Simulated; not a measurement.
**Simulated STM of Ag(533)**

Wanted: filled- and empty-state images of Ag(533).

Calculated with an electronic-structure code; plane-wave DFT, PBE, built-in PAW, in the first sound run; inputs show where later runs differ.

## (1) Starting point

The cell holds 11 atoms: 11 Ag. Cell: a = 2.892 Å, b = 9.592 Å, c = 23.237 Å, α = 90.0°, β = 90.0°, γ = 98.7°. Vacuum lies along c.

## (2) Relaxing the slab

The structure is relaxed first, because levels and dipoles at a surface follow the positions of the outer atoms.

Contents of input.yaml:

```yaml
crystal:
  lattice:
    - [2.89206674, 0.0, 0.0]
    - [-1.44603337, 9.48227491, 0.0]
    - [0.0, 0.0, 23.2371915266]
  atoms:
    - { symbol: Ag, position: [0.11627907, 0.23255814, 0.3657929139] }
    - { symbol: Ag, position: [0.48837209, 0.97674419, 0.3926343311] }
    - { symbol: Ag, position: [0.86046512, 0.72093023, 0.4194757484] }
    - { symbol: Ag, position: [0.23255814, 0.46511628, 0.4463171656] }
    - { symbol: Ag, position: [0.60465116, 0.20930233, 0.4731585828] }
    - { symbol: Ag, position: [0.97674419, 0.95348837, 0.5] }
    - { symbol: Ag, position: [0.34883721, 0.69767442, 0.5268414172] }
    - { symbol: Ag, position: [0.72093023, 0.44186047, 0.5536828344] }
    - { symbol: Ag, position: [0.09302326, 0.18604651, 0.5805242516] }
    - { symbol: Ag, position: [0.46511628, 0.93023256, 0.6073656689] }
    - { symbol: Ag, position: [0.8372093, 0.6744186, 0.6342070861] }
kpoints:
  mp_grid: { grid: [10, 3, 1] }
hamiltonian:
  xc: pbe
scf:
  occupations: { method: fermi_dirac, width: 0.1 }
  convergence: { dr2_threshold: 1.0e-08 }
efield:
  axis: 3
  dipole_correction: true
  ramp_position: 0.97
  ramp_width: 0.06
relax:
  f_tol: 0.015
  max_steps: 90
  constraints: [{ sites: [0, 1, 2] }]
output:
  write_potential: true
  write_density: true
  volumetric_format: npy
```

Command:

```
> dft run input.yaml --threads 4 --pin off --max-ram 6144MiB --backend cpu --events-out ev --progress --plain --runs-dir out
```

Numbers of over 12 decimals in the logs are rounded to 6 here.

Log:

```text
Warning: crystal.symmetry: narrowed to the stabiliser of the k-point mesh — unitary ops 2 → 1; excluded 1 operation that carries a point of the 10×3×1 mesh (shift [0, 0, 0]) off the mesh (the run samples exactly the mesh kpoints.mp_grid names, as under crystal.symmetry.detect: false, and its converged state has the mesh's symmetry, not the crystal's; ε∞, the Born charges and the force constants of a linear response (`dielectric:` by the response, `phonons.method: dfpt`) are averaged over those of the crystal's operations that the state keeps within a tolerance, where `mesh_tensors`, `unaveraged_element` or `gamma_mean_max_change_ev_ang2` stands beside them; [rest of the remark cut]
Engine: dft, aarch64-unknown-linux-gnu
Pseudopotentials: kind: paw
Pseudopotential: Ag, paw, valence charge 19, recommended cutoff 420 eV (normal), Ag.paw
Functional definition: PBE
  parameter kappa = 0.804
  parameter beta = 0.066725
  exchange = pbe_x(kappa = kappa, mu = beta*pi^2/3)
  correlation = pbe_c(beta = beta)
Crystal: 11 atoms, lattice volume = 637.242 Å³
Basis set: ecut = 420 eV, 12399 PW (Γ), exchange–correlation on 40×144×320 points (8 copies of the dense FFT grid, shifted against one another)
Bands: 126, of which v1, the nominal top of the filled ones, is band 105 counted from 1 (104 counted from 0)
Symmetry: 1 space group operations
k-points: 16 of 30 (time reversal used)
Non-local potential: Ag, projectors of the file, l = 0: 3, l = 1: 2, l = 2: 2, l = 3: 1
PAW form: soft (Blöchl's): semilocal exchange-correlation on the pseudo side does not see the compensation charge
PAW one-centre angular grid: Ag, 590 points (default); XC on 64 Gauss nodes
Initial density: superposition of atomic densities (neutral atoms: chi_scale 0, normalization atom), corrected by the library's trained network
Initial wavefunctions: pseudopotential atomic-orbital guess
Functional: x = pbe(κ = 0.804, μ = 0.219515), c = pbe(β = 0.066725)
SCF iter   1: F=—  HF=-83493.131704 eV  |F-HF|=—  |Δ(HF+E_count)|=         —  Δρ=9.70e-4  dr2=1.44e-2  ethr=1.77e-3  p=0.000 e·Å  D=5.28e-11 V/Å  ΔV_dip=-0.00 eV  dr2_dipole=9.92e-10  V_vac-E_F(+/−)=4.27/4.27 eV  ⟨swp⟩=7.5  Hψ=8313  notcnv=0  defer=87
efield: sawtooth ramp at fractional position 0.9700 (set: `efield.ramp_position`, or a place that a band, a saddle search or an elastic batch's reference lends), width 0.0600; the density the first Hamiltonian is built on has a dipole p = 0.000 e·Å; the dipole correction subtracts the counter field D = 5.28e-11 V/Å, which shifts the + side's vacuum level by -0.00 eV against the − side's; the planar-averaged density in the ramp window peaks in size at 1.8e-6 e/Å³
preconditioner: auto → LDOS  [metal: Δε(μ)=0.106 eV  Ē_g=8.722 eV  σ=0.100 eV  W_gap=0.26  n_scr=114 (ndim 8)  ℏωp=16.2 eV  f_vac=0.646  D(μ)=4.07/eV (n_scr^D=20)  β→1.0]
SCF iter   2: F=—  HF=-83493.149269 eV  |F-HF|=—  |Δ(HF+E_count)|=   1.76e-2  Δρ=1.15e-3  dr2=1.10e-2  ethr=6.90e-6  p=-0.000 e·Å  D=-3.85e-6 V/Å  ΔV_dip=0.00 eV  dr2_dipole=5.34e-9  V_vac-E_F(+/−)=4.38/4.38 eV  ⟨swp⟩=3.1  Hψ=4943  notcnv=0  defer=117
SCF iter   3: F=—  HF=-83493.146476 eV  |F-HF|=—  |Δ(HF+E_count)|=   2.79e-3  Δρ=1.69e-4  dr2=1.64e-4  ethr=5.24e-6  p=-0.000 e·Å  D=-1.15e-6 V/Å  ΔV_dip=0.00 eV  dr2_dipole=1.69e-9  V_vac-E_F(+/−)=4.36/4.36 eV  ⟨swp⟩=2.0  Hψ=2950  notcnv=0  defer=117
SCF iter   4: F=—  HF=-83493.146605 eV  |F-HF|=—  |Δ(HF+E_count)|=   1.29e-4  Δρ=7.64e-5  dr2=4.57e-5  ethr=7.84e-8  p=-0.000 e·Å  D=-1.45e-6 V/Å  ΔV_dip=0.00 eV  dr2_dipole=1.59e-10  V_vac-E_F(+/−)=4.37/4.37 eV  ⟨swp⟩=2.6  Hψ=3859  notcnv=0  defer=117
SCF iter   5: F=—  HF=-83493.146621 eV  |F-HF|=—  |Δ(HF+E_count)|=   1.60e-5  Δρ=3.27e-5  dr2=6.11e-6  ethr=2.19e-8  p=-0.000 e·Å  D=-4.89e-7 V/Å  ΔV_dip=0.00 eV  dr2_dipole=5.05e-12  V_vac-E_F(+/−)=4.37/4.37 eV  ⟨swp⟩=2.0  Hψ=3511  notcnv=0  defer=117
SCF iter   6: F=—  HF=-83493.146661 eV  |F-HF|=—  |Δ(HF+E_count)|=   4.04e-5  Δρ=7.36e-6  dr2=3.95e-7  ethr=2.92e-9  p=-0.000 e·Å  D=-2.50e-7 V/Å  ΔV_dip=0.00 eV  dr2_dipole=1.82e-11  V_vac-E_F(+/−)=4.37/4.37 eV  ⟨swp⟩=2.0  Hψ=3140  notcnv=0  defer=117
SCF iter   7: F=—  HF=-83493.146662 eV  |F-HF|=—  |Δ(HF+E_count)|=   5.26e-7  Δρ=4.07e-6  dr2=1.15e-7  ethr=1.89e-10  p=-0.000 e·Å  D=-1.23e-7 V/Å  ΔV_dip=0.00 eV  dr2_dipole=7.72e-13  V_vac-E_F(+/−)=4.37/4.37 eV  ⟨swp⟩=2.1  Hψ=3472  notcnv=0  defer=117
SCF iter   8: F=-83493.146662 eV  HF=-83493.146662 eV  |F-HF|=1.46e-8  |Δ(HF+E_count)|=   2.12e-8  Δρ=6.76e-7  dr2=4.61e-9  ethr=4.78e-12  p=0.000 e·Å  D=3.85e-9 V/Å  ΔV_dip=-0.00 eV  dr2_dipole=9.13e-14  V_vac-E_F(+/−)=4.37/4.37 eV  ⟨swp⟩=7.2  Hψ=13017  notcnv=0
SCF 1 converged in 8 iterations: F = -83493.146662 eV  dr2 = 4.61e-9
  greatest PAW one-centre occupation: 1.000 electrons in one spin orbital (limit 2), on the Ag atom at site 4 (counted from 0), in its partial waves of l = 0
relax step   1: F+E_penalty+E_count = -83493.14666165 eV  Δ(F+E_penalty+E_count) = +0.000e0 eV  max|allowed force component| = 3.418e-1 eV/Å  Δτ_max = 0.0000 Å  (8 SCF iters, accepted)
Initial density: handed on by an earlier stage of this run
Initial wavefunctions: those handed on with the density
iter 1 solved again at ethr=2.36e-5 eV; its pass at ethr=3.10e-3 eV (dr2=4.94e-2 eV) is discarded
SCF iter   1: F=—  HF=-83493.211767 eV  |F-HF|=—  |Δ(HF+E_count)|=         —  Δρ=2.76e-3  dr2=4.42e-2  ethr=2.36e-5  p=-0.000 e·Å  D=-7.75e-8 V/Å  ΔV_dip=0.00 eV  dr2_dipole=5.00e-5  V_vac-E_F(+/−)=4.38/4.38 eV  ⟨swp⟩=2.0  Hψ=7872  notcnv=0  defer=137
efield: sawtooth ramp at fractional position 0.9700 (set: `efield.ramp_position`, or a place that a band, a saddle search or an elastic batch's reference lends), width 0.0600; the density the first Hamiltonian is built on has a dipole p = -0.000 e·Å; the dipole correction subtracts the counter field D = -7.75e-8 V/Å, which shifts the + side's vacuum level by +0.00 eV against the − side's; the planar-averaged density in the ramp window peaks in size at 2.7e-7 e/Å³
preconditioner: auto → LDOS  [metal: Δε(μ)=0.043 eV  Ē_g=8.663 eV  σ=0.100 eV  W_gap=0.11  n_scr=114 (ndim 8)  ℏωp=16.2 eV  f_vac=0.642  D(μ)=3.99/eV (n_scr^D=20)  β→1.0]
SCF iter   2: F=—  HF=-83493.208900 eV  |F-HF|=—  |Δ(HF+E_count)|=   2.87e-3  Δρ=2.11e-3  dr2=4.93e-2  ethr=2.11e-5  p=0.004 e·Å  D=1.25e-3 V/Å  ΔV_dip=-0.03 eV  dr2_dipole=6.28e-3  V_vac-E_F(+/−)=4.36/4.39 eV  ⟨swp⟩=2.0  Hψ=3526  notcnv=0  defer=137
[...]
SCF iter   7: F=—  HF=-83493.198089 eV  |F-HF|=—  |Δ(HF+E_count)|=   1.04e-6  Δρ=3.69e-6  dr2=7.97e-8  ethr=5.70e-10  p=-0.002 e·Å  D=-4.90e-4 V/Å  ΔV_dip=0.01 eV  dr2_dipole=2.83e-9  V_vac-E_F(+/−)=4.40/4.39 eV  ⟨swp⟩=2.0  Hψ=3074  notcnv=0  defer=140
SCF iter   8: F=—  HF=-83493.198089 eV  |F-HF|=—  |Δ(HF+E_count)|=   1.67e-7  Δρ=1.35e-6  dr2=1.23e-8  ethr=4.78e-12  p=-0.002 e·Å  D=-4.84e-4 V/Å  ΔV_dip=0.01 eV  dr2_dipole=4.95e-10  V_vac-E_F(+/−)=4.40/4.39 eV  ⟨swp⟩=9.0  Hψ=13085  notcnv=0
SCF iter   9: F=-83493.198089 eV  HF=-83493.198089 eV  |F-HF|=1.35e-8  |Δ(HF+E_count)|=   1.64e-8  Δρ=3.80e-7  dr2=6.30e-10  ethr=4.78e-12  p=-0.002 e·Å  D=-4.81e-4 V/Å  ΔV_dip=0.01 eV  dr2_dipole=1.53e-12  V_vac-E_F(+/−)=4.40/4.39 eV  ⟨swp⟩=8.0  Hψ=11677  notcnv=0
SCF 2 converged in 9 iterations: F = -83493.198089 eV  dr2 = 6.30e-10
  greatest PAW one-centre occupation: 1.000 electrons in one spin orbital (limit 2), on the Ag atom at site 6 (counted from 0), in its partial waves of l = 0
relax step   2: F+E_penalty+E_count = -83493.19808914 eV  Δ(F+E_penalty+E_count) = -5.143e-2 eV  max|allowed force component| = 7.461e-2 eV/Å  Δτ_max = 0.1534 Å  (9 SCF iters, accepted)
SCF iter   1: F=—  HF=-83493.202740 eV  |F-HF|=—  |Δ(HF+E_count)|=         —  Δρ=7.49e-4  dr2=3.49e-3  ethr=1.41e-5  p=-0.002 e·Å  D=-4.81e-4 V/Å  ΔV_dip=0.01 eV  dr2_dipole=7.57e-6  V_vac-E_F(+/−)=4.40/4.39 eV  ⟨swp⟩=3.0  Hψ=4778  notcnv=0  defer=145
efield: sawtooth ramp at fractional position 0.9700 (set: `efield.ramp_position`, or a place that a band, a saddle search or an elastic batch's reference lends), width 0.0600; the density the first Hamiltonian is built on has a dipole p = -0.002 e·Å; the dipole correction subtracts the counter field D = -4.81e-4 V/Å, which shifts the + side's vacuum level by +0.01 eV against the − side's; the planar-averaged density in the ramp window peaks in size at 2.4e-7 e/Å³
preconditioner: auto → LDOS  [metal: Δε(μ)=0.099 eV  Ē_g=8.695 eV  σ=0.100 eV  W_gap=0.23  n_scr=114 (ndim 8)  ℏωp=16.2 eV  f_vac=0.643  D(μ)=4.04/eV (n_scr^D=20)  β→1.0]
SCF iter   2: F=—  HF=-83493.202504 eV  |F-HF|=—  |Δ(HF+E_count)|=   2.37e-4  Δρ=6.47e-4  dr2=3.66e-3  ethr=1.67e-6  p=-0.004 e·Å  D=-9.95e-4 V/Å  ΔV_dip=0.02 eV  dr2_dipole=2.66e-4  V_vac-E_F(+/−)=4.41/4.39 eV  ⟨swp⟩=2.5  Hψ=4237  notcnv=0  defer=141
SCF iter   3: F=—  HF=-83493.201579 eV  |F-HF|=—  |Δ(HF+E_count)|=   9.24e-4  Δρ=1.19e-4  dr2=8.31e-5  ethr=1.67e-6  p=-0.002 e·Å  D=-4.52e-4 V/Å  ΔV_dip=0.01 eV  dr2_dipole=3.82e-7  V_vac-E_F(+/−)=4.40/4.39 eV  ⟨swp⟩=2.2  Hψ=3051  notcnv=0  defer=141
SCF iter   4: F=—  HF=-83493.201582 eV  |F-HF|=—  |Δ(HF+E_count)|=   3.07e-6  Δρ=8.26e-5  dr2=3.99e-5  ethr=3.97e-8  p=-0.002 e·Å  D=-5.92e-4 V/Å  ΔV_dip=0.01 eV  dr2_dipole=1.95e-7  V_vac-E_F(+/−)=4.40/4.39 eV  ⟨swp⟩=2.7  Hψ=3654  notcnv=0  defer=141
SCF iter   5: F=—  HF=-83493.201564 eV  |F-HF|=—  |Δ(HF+E_count)|=   1.86e-5  Δρ=2.43e-5  dr2=5.39e-6  ethr=1.91e-8  p=-0.002 e·Å  D=-5.91e-4 V/Å  ΔV_dip=0.01 eV  dr2_dipole=2.47e-7  V_vac-E_F(+/−)=4.40/4.38 eV  ⟨swp⟩=2.0  Hψ=2891  notcnv=0  defer=141
SCF iter   6: F=—  HF=-83493.201583 eV  |F-HF|=—  |Δ(HF+E_count)|=   1.88e-5  Δρ=8.91e-6  dr2=5.43e-7  ethr=2.58e-9  p=-0.002 e·Å  D=-5.84e-4 V/Å  ΔV_dip=0.01 eV  dr2_dipole=4.14e-8  V_vac-E_F(+/−)=4.40/4.38 eV  ⟨swp⟩=2.0  Hψ=3180  notcnv=0  defer=141
SCF iter   7: F=—  HF=-83493.201583 eV  |F-HF|=—  |Δ(HF+E_count)|=   2.16e-8  Δρ=1.92e-6  dr2=4.80e-8  ethr=2.60e-10  p=-0.002 e·Å  D=-5.82e-4 V/Å  ΔV_dip=0.01 eV  dr2_dipole=1.06e-8  V_vac-E_F(+/−)=4.40/4.38 eV  ⟨swp⟩=2.0  Hψ=3475  notcnv=0  defer=141
SCF iter   8: F=-83493.201583 eV  HF=-83493.201583 eV  |F-HF|=1.89e-9  |Δ(HF+E_count)|=   2.10e-8  Δρ=8.33e-7  dr2=5.83e-9  ethr=4.78e-12  p=-0.002 e·Å  D=-5.80e-4 V/Å  ΔV_dip=0.01 eV  dr2_dipole=3.08e-10  V_vac-E_F(+/−)=4.40/4.38 eV  ⟨swp⟩=8.3  Hψ=11786  notcnv=0
SCF 3 converged in 8 iterations: F = -83493.201583 eV  dr2 = 5.83e-9
relax step   3: F+E_penalty+E_count = -83493.20158263 eV  Δ(F+E_penalty+E_count) = -3.493e-3 eV  max|allowed force component| = 1.092e-2 eV/Å  Δτ_max = 0.0340 Å  (8 SCF iters, accepted)
NSCF: frozen V_eff on 16 k-points
the band table was solved once a step of the walk had ended and its energy, with any forces and stress, was formed, with the checks that follow a solve (10777 applications of the Hamiltonian). They found nothing against the state; the energy, forces and stress were not computed again (output.eigenvalues in the input reference)
SCF converged after 8 iterations
Free energy (F): -83493.201583 eV
Harris-Foulkes:  -83493.201583 eV  (|F-HF|=1.89e-9)
Internal energy: -83493.070842 eV  (E = F + TS)
E sigma→0 (E₀):  -83493.136213 eV
Entropy (-TS):   -0.130740 eV (-11.885 meV/atom)
Fermi energy:    2.027756 eV
Dipole field:    D = -0.000567 V/Å  (p = -0.001995 e·Å, saw-weighted, corrected)
Work function:   Φ+ = 4.3980 eV   Φ− = 4.3849 eV
Levels:          The Fermi level and band energies are counted from a zero that moves with the ramp; work functions are not
--- Per-component energies (eV) ---
  E_band       = -5731.809757
  E_kinetic    = 5798.502972
  E_local      = -299292.577351  (includes V_loc(G=0)·N_el)
  E_nonlocal   = 883.864770
  E_hartree    = 146994.385995
  E_xc         = -2027.300293
  E_vxc        = -2574.848447  (∫ρ·V_xc dr)
  E_paw        = -42927.015625  (= ΣΔE_a)
  E_vpaw       = -4535.519591  (= ΣTr[D̂ρ^β])
  E_aug_tail   = 0.003540  (compensation charges beyond the density's cutoff)
  E_efield     = 0.000001  (sawtooth field / dipole correction)
  E_vefield    = 0.003391  (∫n·V_field dr)
  E_ewald      = 107077.065148
  E_smearing   = -0.130740  (= −TS)
  E_closure    = 0.000000  (closes the sum)
  Σ components = -83493.201583   (vs F -83493.201583, Δ=0.00e0)
--- Forces (eV/Å), atoms counted from 1 ---
  atom   1  Ag    -0.00009124    -0.07099132     0.11655242
  atom   2  Ag     0.00038999    -0.01295025    -0.04093908
  atom   3  Ag    -0.00070699     0.11025388    -0.06121301
  atom   4  Ag    -0.00006532    -0.01092423    -0.00449235
  atom   5  Ag    -0.00000413    -0.00017826     0.00461500
  atom   6  Ag     0.00000494    -0.00207415    -0.00170641
  atom   7  Ag     0.00005010    -0.00960581    -0.00852502
  atom   8  Ag     0.00017278     0.00492586     0.00327011
  atom   9  Ag     0.00018031    -0.00320977    -0.00445455
  atom  10  Ag     0.00003623    -0.00796803     0.00048257
  atom  11  Ag     0.00003373     0.00271523    -0.00357972
  max |Σ_I F_I| component: 9.97e-6 eV/Å
--- Band table (eV; the first three rows and the last of 16) ---
  k-point 0: bands = [... 101 lower, -0.7693, -0.7449, -0.3717, 0.2015, 1.0012, 1.8991, 2.6325, 2.8335, ... 17 higher]
  k-point 1: bands = [... 101 lower, -0.7300, -0.6916, -0.2335, 0.7028, 1.1751, 1.5690, 1.8326, 2.6250, ... 17 higher]
  k-point 2: bands = [... 101 lower, -0.7997, -0.7017, -0.1247, 0.5128, 1.2490, 2.1313, 2.8938, 3.2357, ... 17 higher]
  k-point 15: bands = [... 101 lower, 2.1280, 2.8970, 3.0918, 3.2684, 3.4576, 3.7494, 4.6969, 4.8703, ... 17 higher]
--- Relaxed structure (3 steps of the walk, 3 accepted, 0 SCFs on fresh bases) ---
  F+E_penalty+E_count = -83493.20158263 eV   max|allowed force component| = 1.092e-2 eV/Å
  atoms:
    - { symbol: Ag, position: [0.11627907, 0.23255814, 0.3657929139] }
    - { symbol: Ag, position: [0.488372, 0.976744, 0.392634] }
    - { symbol: Ag, position: [0.860465, 0.72093023, 0.4194757484] }
    - { symbol: Ag, position: [0.233405, 0.467331, 0.442944] }
    - { symbol: Ag, position: [0.606561, 0.213325, 0.473772] }
    - { symbol: Ag, position: [0.975814, 0.951656, 0.501780] }
    - { symbol: Ag, position: [0.344932, 0.689620, 0.528146] }
    - { symbol: Ag, position: [0.717568, 0.434497, 0.559231] }
    - { symbol: Ag, position: [0.090334, 0.180514, 0.583931] }
    - { symbol: Ag, position: [0.464018, 0.928176, 0.611464] }
    - { symbol: Ag, position: [0.836666, 0.673297, 0.634381] }
```

The job ended after 2.5 min (4 threads of Arm Neoverse V1, shared host; peak memory 2.2 GiB; 9.6 min of CPU time).

Step by step:

```tsv
step	energy less that of the first step (eV)	largest force component (eV/Å)
1	0.0000	0.3418
2	-0.0514	0.0746
3	-0.0549	0.0109
```

The atoms that moved most (Å):

```tsv
atom	dx	dy	dz	length
Ag8	0.001	-0.070	0.129	0.147
Ag10	0.000	-0.020	0.095	0.097
Ag9	0.000	-0.052	0.079	0.095
Ag7	0.000	-0.076	0.030	0.082
Ag4	-0.001	0.021	-0.078	0.081
Ag6	0.000	-0.017	0.041	0.045
Ag5	0.000	0.038	0.014	0.041
Ag11	0.000	-0.011	0.004	0.011
```

The relaxed structure:

```cif
data_structure
_symmetry_space_group_name_H-M 'P 1'
_symmetry_Int_Tables_number 1
_cell_length_a 2.8921
_cell_length_b 9.5919
_cell_length_c 23.2372
_cell_angle_alpha 90.000
_cell_angle_beta 90.000
_cell_angle_gamma 98.671
_cell_volume 637.24
loop_
_atom_site_label
_atom_site_type_symbol
_atom_site_fract_x
_atom_site_fract_y
_atom_site_fract_z
_atom_site_occupancy
Ag1 Ag 0.11628 0.23256 0.36579 1
Ag2 Ag 0.48837 0.97674 0.39263 1
Ag3 Ag 0.86047 0.72093 0.41948 1
Ag4 Ag 0.23340 0.46733 0.44294 1
Ag5 Ag 0.60656 0.21333 0.47377 1
Ag6 Ag 0.97581 0.95166 0.50178 1
Ag7 Ag 0.34493 0.68962 0.52815 1
Ag8 Ag 0.71757 0.43450 0.55923 1
Ag9 Ag 0.09033 0.18051 0.58393 1
Ag10 Ag 0.46402 0.92818 0.61146 1
Ag11 Ag 0.83667 0.67330 0.63438 1
```

This step gave:

```yaml
energy_at_zero_smearing: -83493.1362 eV
work_function_upper_face: 4.398 eV
dipole_along_the_normal: -0.001995 e·Å
```

The relaxation took 3 steps and lowered the energy by 0.055 eV; the largest force on the free atoms ends at 0.011 eV/Å.

The work function of the upper face is 4.40 eV.

(Part 1 of 3 ends here.)

[Logs are printed without paths, hosts, clocks, repeated set-up lines and the standing remarks that a program may print on its own settings, such as how far it seeks lower states.]

[Hosts, paths, dates, database ids (printed as entryN), source tags and the programs' standing remarks are cut or masked in the printed files.]
